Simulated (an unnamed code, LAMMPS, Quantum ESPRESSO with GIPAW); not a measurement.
# Zr2Si5Na2Li2O16: from melt to NMR spectrum, part 2 of 3

LAMMPS, the unnamed code and Quantum ESPRESSO with GIPAW; PBE.

So far: A classical quench; DFT relaxation.

### 3. Electric field gradients

Quadrupolar couplings follow from the ground-state density, with its shape near the nuclei restored by PAW, so they come from a single point.

This step: DFT, PBE, plane waves, PAW, scalar-relativistic, field gradients; PAW set soft_1, on the relaxed atoms.

Contents of input.yaml:

```yaml
crystal:
  lattice:
    - [7.15567016, -0.03289309, -0.21027125]
    - [-0.03289309, 6.9398941, -0.06807615]
    - [-0.21027125, -0.06807615, 7.20439619]
  atoms:
    - { symbol: Zr, position: [0.0584411, 0.49392504, 0.52876751] }
    - { symbol: Zr, position: [0.10105688, 0.28764325, 0.03893571] }
[... 19 atom lines left out ...]
    - { symbol: O, position: [0.40484274, 0.55867665, 0.5643707] }
    - { symbol: O, position: [0.11713369, 0.98004461, 0.07611955] }
    - { symbol: O, position: [0.1130914, 0.30262846, 0.3316841] }
    - { symbol: O, position: [0.82316466, 0.74742412, 0.01207327] }
    - { symbol: O, position: [0.02202416, 0.74828313, 0.35159506] }
    - { symbol: O, position: [0.59049903, 0.00593751, 0.13958955] }
  symmetry: { detect: false }
kpoints:
  mp_grid: { grid: [2, 2, 2] }
scf:
  occupations: { method: fixed }
hamiltonian:
  xc: pbe
  pseudopotentials: { kind: paw, frozen_core: stored, paw: { folder: soft_1 } }
output:
  forces: true
  stress: true
  efg:
    quadrupole_moments_barn: { Zr: -0.176, Na: 0.104, Li: -0.0401, O: -0.02558 }
  write_density: true
  write_potential: true
  elf: true
  volumetric_format: npy
```

On the command line:

```
dft run input.yaml --threads 4 --pin off --max-ram 14336MiB --backend cpu --events-out ev --progress --plain --runs-dir out
```

Log:

```text
[... set-up, SCF cycles and energies left out ...]
--- PAW observables at the nuclei: V_zz in 10²¹ V/m², potentials from the cell's mean, atoms counted from 1 ---
  atom   1  Zr V_zz =   +15.677717   η = 0.6612   by run symmetry: not_imposed   C_q = -66.7191 MHz
            electrostatic potential = -5918.463715 V   contact ρ = none
  atom   2  Zr V_zz =   +11.308646   η = 0.3959   by run symmetry: not_imposed   C_q = -48.1258 MHz
            electrostatic potential = -5918.297672 V   contact ρ = none
  atom   3  Si V_zz =    +3.168959   η = 0.6459   by run symmetry: not_imposed
            electrostatic potential = -1356.375773 V   contact ρ = none
  atom   4  Si V_zz =    -3.306722   η = 0.4006   by run symmetry: not_imposed
            electrostatic potential = -1355.599729 V   contact ρ = none
  atom   5  Si V_zz =    +1.843069   η = 0.8523   by run symmetry: not_imposed
            electrostatic potential = -1355.053470 V   contact ρ = none
  atom   6  Si V_zz =    -0.824002   η = 0.8324   by run symmetry: not_imposed
            electrostatic potential = -1355.160735 V   contact ρ = none
  atom   7  Si V_zz =    +4.714144   η = 0.8344   by run symmetry: not_imposed
            electrostatic potential = -1355.934909 V   contact ρ = none
  atom   8  Na V_zz =    -1.846057   η = 0.3378   by run symmetry: not_imposed   C_q = -4.6423 MHz
            electrostatic potential = -978.339266 V   contact ρ = none
  atom   9  Na V_zz =    -1.584309   η = 0.8907   by run symmetry: not_imposed   C_q = -3.9841 MHz
            electrostatic potential = -977.581603 V   contact ρ = none
  atom  10  Li V_zz =    +0.308960   η = 0.5440   by run symmetry: not_imposed   C_q = -0.2996 MHz
            electrostatic potential = -167.972661 V   contact ρ = none
  atom  11  Li V_zz =    +0.350695   η = 0.7831   by run symmetry: not_imposed   C_q = -0.3400 MHz
            electrostatic potential = -168.632988 V   contact ρ = none
  atom  12  O  V_zz =    +8.799478   η = 0.4546   by run symmetry: not_imposed   C_q = -5.4427 MHz
            electrostatic potential = -619.569850 V   contact ρ = none
  atom  13  O  V_zz =    +5.828082   η = 0.4568   by run symmetry: not_imposed   C_q = -3.6048 MHz
            electrostatic potential = -619.860833 V   contact ρ = none
  atom  14  O  V_zz =    +4.956768   η = 0.3009   by run symmetry: not_imposed   C_q = -3.0659 MHz
            electrostatic potential = -621.199063 V   contact ρ = none
  atom  15  O  V_zz =    +9.794094   η = 0.3358   by run symmetry: not_imposed   C_q = -6.0579 MHz
            electrostatic potential = -619.580695 V   contact ρ = none
  atom  16  O  V_zz =    +5.769324   η = 0.4385   by run symmetry: not_imposed   C_q = -3.5685 MHz
            electrostatic potential = -621.182884 V   contact ρ = none
  atom  17  O  V_zz =    +6.793593   η = 0.2189   by run symmetry: not_imposed   C_q = -4.2020 MHz
            electrostatic potential = -620.294746 V   contact ρ = none
  atom  18  O  V_zz =    -0.906453   η = 0.9784   by run symmetry: not_imposed   C_q = +0.5607 MHz
            electrostatic potential = -620.910890 V   contact ρ = none
  atom  19  O  V_zz =    +4.947614   η = 0.7725   by run symmetry: not_imposed   C_q = -3.0602 MHz
            electrostatic potential = -620.931763 V   contact ρ = none
  atom  20  O  V_zz =   +10.222677   η = 0.1760   by run symmetry: not_imposed   C_q = -6.3229 MHz
            electrostatic potential = -619.407134 V   contact ρ = none
  atom  21  O  V_zz =    +6.638208   η = 0.5327   by run symmetry: not_imposed   C_q = -4.1059 MHz
            electrostatic potential = -620.580756 V   contact ρ = none
  atom  22  O  V_zz =    +7.436782   η = 0.9017   by run symmetry: not_imposed   C_q = -4.5998 MHz
            electrostatic potential = -619.094839 V   contact ρ = none
  atom  23  O  V_zz =    +6.145900   η = 0.2523   by run symmetry: not_imposed   C_q = -3.8014 MHz
            electrostatic potential = -620.829635 V   contact ρ = none
  atom  24  O  V_zz =    +1.863729   η = 0.4167   by run symmetry: not_imposed   C_q = -1.1528 MHz
            electrostatic potential = -621.021495 V   contact ρ = none
  atom  25  O  V_zz =    +7.382831   η = 0.6121   by run symmetry: not_imposed   C_q = -4.5664 MHz
            electrostatic potential = -619.733488 V   contact ρ = none
  atom  26  O  V_zz =    +4.859097   η = 0.1942   by run symmetry: not_imposed   C_q = -3.0055 MHz
            electrostatic potential = -620.957261 V   contact ρ = none
  atom  27  O  V_zz =    +9.230040   η = 0.1288   by run symmetry: not_imposed   C_q = -5.7090 MHz
            electrostatic potential = -619.641052 V   contact ρ = none
--- Band table (eV; the first three rows and the last of 8) ---
[...]
```

Elapsed: 10 s, on 4 threads of Arm Neoverse V1, shared host; peak memory 1.2 GiB; 39 s of CPU time.

The largest coupling is 66.7 MHz, on Zr1 (Zr[6]).

Electrostatic potential energy in the ac plane at fractional y = 0.518, with atoms of Zr and Si and Li and O within 0.2 Å of it. With pseudopotentials it is smooth inside the atoms' cores, unlike the true potential.

Ten even steps from '_' (-39 eV) to '@' (11 eV), each cell a mean:
```
@@@@%%%%@@@@@@@@@@@@@@@@@@@@%%%%%%%%@@@@
@@@@@@@@@@@@@@@@@@@@@@@@@@%%##==++##%%@@
@@@@@@@@@@@@@@@@@@@@@@@@@@%%==..::**%%@@
@@@@@@@@@@@@@@@@@@@@@@@@@@%%==::--**%%@@
@@@@@@@@@@@@@@@@@@@@@@@@@@%%##++**%%%%@@
%%%%%%%%@@@@@@@@@@@@@@@@@@@@%%%%%%@@@@%%
**++++##%%@@@@%%##%%@@@@@@@@%%****%%%%##
..____==##%%%%--::==%%%%%%%%--....++##==
______..**%%**::__::##******..__..++**..
______..**%%%%==::====::::----..--##**..
______==##%%@@%%##**::====::++##%%%%##--
----==##%%@@@@@@%%**..++==::**%%@@@@%%**
####%%%%@@@@@@@@%%##--....==##%%@@@@%%%%
@@@@@@@@@@@@@@@@@@%%##++**##%%@@@@@@@@@@
@@@@@@@@@@@@@@@@@@@@%%%%%%%%@@@@@@@@@@@@
@@@@@@@@@@@@@@@@@@@@@@@@@@@@@@@@@@@@@@@@
@@@@@@@@@@@@@@@@@@@@@@@@@@@@@@@@@@@@@@@@
@@##==++%%@@@@@@@@@@@@@@@@@@@@@@@@@@@@@@
@@++::::**@@@@@@@@@@@@@@@@@@@@@@@@@@@@@@
@@**::--%%@@@@@@@@@@@@@@@@@@@@@@@@@@@@@@
```
Columns run along a (7.2 Å; values clipped at the 3rd and 97th percentile), rows up along c (7.2 Å). Atoms in or near the plane, at fractional coordinates: Zr at (0.06, 0.53), Si at (0.58, 0.43), Li at (0.78, 0.84), O at (0.77, 0.57).

Valence density in the ac plane at fractional y = 0.518, with atoms of Zr and Si and Li and O within 0.2 Å of it. It is the smooth field of the valence electrons, not physical close to the nuclei.

Ten steps, logarithmic in the rise over the least value, from '0' (0.0 e/Å³) to '9' (7.4 e/Å³), each cell a mean:
```
24553100011000011001
12221000011000265100
01110000011001698400
00100000000000598300
01110000100000253100
12211112221001233211
44431134543113566422
77752257874224798645
88863368985335899756
88863357875335787547
78752235554224555336
56531112332223332123
22210000123332210001
11110000023332100000
01110000012332100000
11221000012221000000
23443100001110000000
35775210000000000001
46886310000000011001
46875210000000011111
```
Columns run along a (7.2 Å), rows up along c (7.2 Å). Atoms in or near the plane, at fractional coordinates: Zr at (0.06, 0.53), Si at (0.58, 0.43), Li at (0.78, 0.84), O at (0.77, 0.57).

### 4. The SCF step for GIPAW

The magnetic response is built on the occupied wave functions of its own program, converged tightly since errors pass straight into the currents.

A patched development version of Quantum ESPRESSO. The PAW files were made with ld1.x from the pslibrary 1.0.0 recipes, with GIPAW reconstruction switched on.

Contents of scf.in:

```
&control
  calculation = 'scf'
  prefix = 'x'
  outdir = './tmp/'
  pseudo_dir = './'
/
&system
  ibrav = 0
  nat = 27
  ntyp = 5
  ecutwfc = 70
  ecutrho = 420
  nbnd = 82
  nosym = .true.
/
&electrons
  conv_thr = 1.0d-09
  mixing_beta = 0.7
  electron_maxstep = 100
/
ATOMIC_SPECIES
  Zr 91.224 Zr.pbe-spn-kjpaw_psl.1.0.0-gipaw.UPF
  Si 28.085 Si.pbe-n-kjpaw_psl.1.0.0-gipaw.UPF
  Na 22.990 Na.pbe-spn-kjpaw_psl.1.0.0-gipaw.UPF
  Li 6.940 Li.pbe-sl-kjpaw_psl.1.0.0-gipaw.UPF
  O 15.999 O.pbe-n-kjpaw_psl.1.0.0-gipaw.UPF
CELL_PARAMETERS angstrom
  7.15567016 -0.03289309 -0.21027125
  -0.03289309 6.93989410 -0.06807615
  -0.21027125 -0.06807615 7.20439619
ATOMIC_POSITIONS crystal
  Zr 0.05844110 0.49392504 0.52876751
  Zr 0.10105688 0.28764325 0.03893571
  Si 0.03517782 0.76829318 0.12700551
  Si 0.59240509 0.23882132 0.10649989
  Si 0.58459394 0.51847539 0.43307926
  Si 0.61434387 0.78453251 0.07964373
  Si 0.36261128 0.75591304 0.71055675
  Na 0.33157187 0.02603725 0.34426890
  Na 0.97042827 -0.01656855 0.59494449
  Li 0.77505125 0.51888505 0.84325873
  Li 0.34802423 0.19454966 0.74212181
  O 0.56937797 0.30799179 0.32825459
  O 0.77252400 0.52493661 0.57090387
  O 0.42136336 0.96137732 0.63673285
  O 0.48480006 0.70102683 0.90370966
  O 0.13170713 0.57296908 0.05391488
  O 0.78484071 0.31099234 0.02014685
  O 0.08135415 0.29332550 0.73923990
  O 0.13917277 0.72129532 0.71241857
  O 0.57008166 0.67736906 0.27072271
  O 0.39647294 0.27937056 0.99050658
  O 0.40484274 0.55867665 0.56437070
  O 0.11713369 0.98004461 0.07611955
  O 0.11309140 0.30262846 0.33168410
  O 0.82316466 0.74742412 0.01207327
  O 0.02202416 0.74828313 0.35159506
  O 0.59049903 0.00593751 0.13958955
K_POINTS automatic
  2 2 2 1 1 1
```

On the command line:

```
mpirun -np 4 pw.x -nk 2 -in scf.in > scf.out
```

Log:

```text
bravais-lattice index     =            0
     lattice parameter (alat)  =      13.5282  a.u.
     unit-cell volume          =    2411.9806 (a.u.)^3
     number of atoms/cell      =           27
     number of atomic types    =            5
     number of electrons       =       164.00
     number of Kohn-Sham states=           82
     kinetic-energy cutoff     =      70.0000  Ry
     charge density cutoff     =     420.0000  Ry
     scf convergence threshold =      1.0E-09
     mixing beta               =       0.7000
     number of iterations used =            8  plain     mixing
     Exchange-correlation= SLA-PW-PBX-PBC
                           (   1   4   3   4   0   0   0)
[...]
Zr               12.00    91.22400     Zr( 1.00)
     Si                4.00    28.08500     Si( 1.00)
     Na                9.00    22.99000     Na( 1.00)
     Li                3.00     6.94000     Li( 1.00)
     O                 6.00    15.99900     O ( 1.00)

     No symmetry found
[...]
number of k points=     4
[...]
Dense  grid:   350599 G-vectors     FFT dimensions: (  90,  90,  90)

     Smooth grid:   190785 G-vectors     FFT dimensions: (  75,  72,  75)

     Check: negative core charge=   -0.000001

     Initial potential from superposition of free atoms

     starting charge     163.9711, renormalised to     164.0000
     Starting wfcs are  130 randomized atomic wfcs

     Self-consistent Calculation

     iteration #  1     ecut=    70.00 Ry     beta= 0.70
     Davidson diagonalization with overlap
     ethr =  1.00E-02,  avg # of iterations =  2.0

     total energy              =   -1761.09134753 Ry
     estimated scf accuracy    <       8.83148872 Ry

     iteration #  2     ecut=    70.00 Ry     beta= 0.70
     Davidson diagonalization with overlap
     ethr =  5.39E-03,  avg # of iterations =  6.5

     total energy              =   -1765.47619336 Ry
     estimated scf accuracy    <       2.80907619 Ry

     iteration #  3     ecut=    70.00 Ry     beta= 0.70
     Davidson diagonalization with overlap
     ethr =  1.71E-03,  avg # of iterations =  5.2

     total energy              =   -1765.86662726 Ry
     estimated scf accuracy    <       1.08084384 Ry

     iteration #  4     ecut=    70.00 Ry     beta= 0.70
     Davidson diagonalization with overlap
     ethr =  6.59E-04,  avg # of iterations =  4.5

     total energy              =   -1766.07805842 Ry
     estimated scf accuracy    <       0.18265465 Ry

     iteration #  5     ecut=    70.00 Ry     beta= 0.70
     Davidson diagonalization with overlap
     ethr =  1.11E-04,  avg # of iterations =  8.0

     total energy              =   -1766.30328549 Ry
     estimated scf accuracy    <       0.07332544 Ry

     iteration #  6     ecut=    70.00 Ry     beta= 0.70
     Davidson diagonalization with overlap
     ethr =  4.47E-05,  avg # of iterations =  3.5

     total energy              =   -1766.29077484 Ry
     estimated scf accuracy    <       0.04412943 Ry

[...]
total energy              =   -1766.31741316 Ry
[...]
iteration # 31     ecut=    70.00 Ry     beta= 0.70
     Davidson diagonalization with overlap
     ethr =  1.53E-12,  avg # of iterations =  9.0

     total energy              =   -1766.31741316 Ry
     estimated scf accuracy    <          1.4E-09 Ry

     iteration # 32     ecut=    70.00 Ry     beta= 0.70
     Davidson diagonalization with overlap
     ethr =  8.29E-13,  avg # of iterations =  9.5

     total energy              =   -1766.31741316 Ry
     estimated scf accuracy    <          2.5E-09 Ry

     iteration # 33     ecut=    70.00 Ry     beta= 0.70
     Davidson diagonalization with overlap
     ethr =  8.29E-13,  avg # of iterations =  6.8

     End of self-consistent calculation
     [one-electron energies left out]

!    total energy              =   -1766.31741316 Ry
     total all-electron energy =    -20386.611739 Ry
     estimated scf accuracy    <          2.3E-10 Ry

     The total energy is the sum of the following terms:
     one-electron contribution =    -530.03284223 Ry
     hartree contribution      =     348.69048354 Ry
     xc contribution           =    -225.33885515 Ry
     ewald contribution        =    -578.38956584 Ry
     one-center paw contrib.   =    -781.24663348 Ry

     convergence has been achieved in  33 iterations
[...]
JOB DONE.
```

[end of part 2 of 3]

[Banner, clock, file and message-heading lines were taken out of the pw.x and gipaw.x logs.]

[Logs are printed without paths, hosts, clocks, repeated set-up lines and the standing remarks that a program may print on its own settings, such as how far it seeks lower states.]

[Hosts, paths, dates, database ids (printed as entryN), source tags and the programs' standing remarks are cut or masked in the printed files.]

[Where a shifted k mesh is named, it is that of the shielding runs; field gradients and relaxations by the unnamed code can have run on the unshifted mesh.]

[This study's Quantum ESPRESSO runs used a patched development version (8.0dev).]
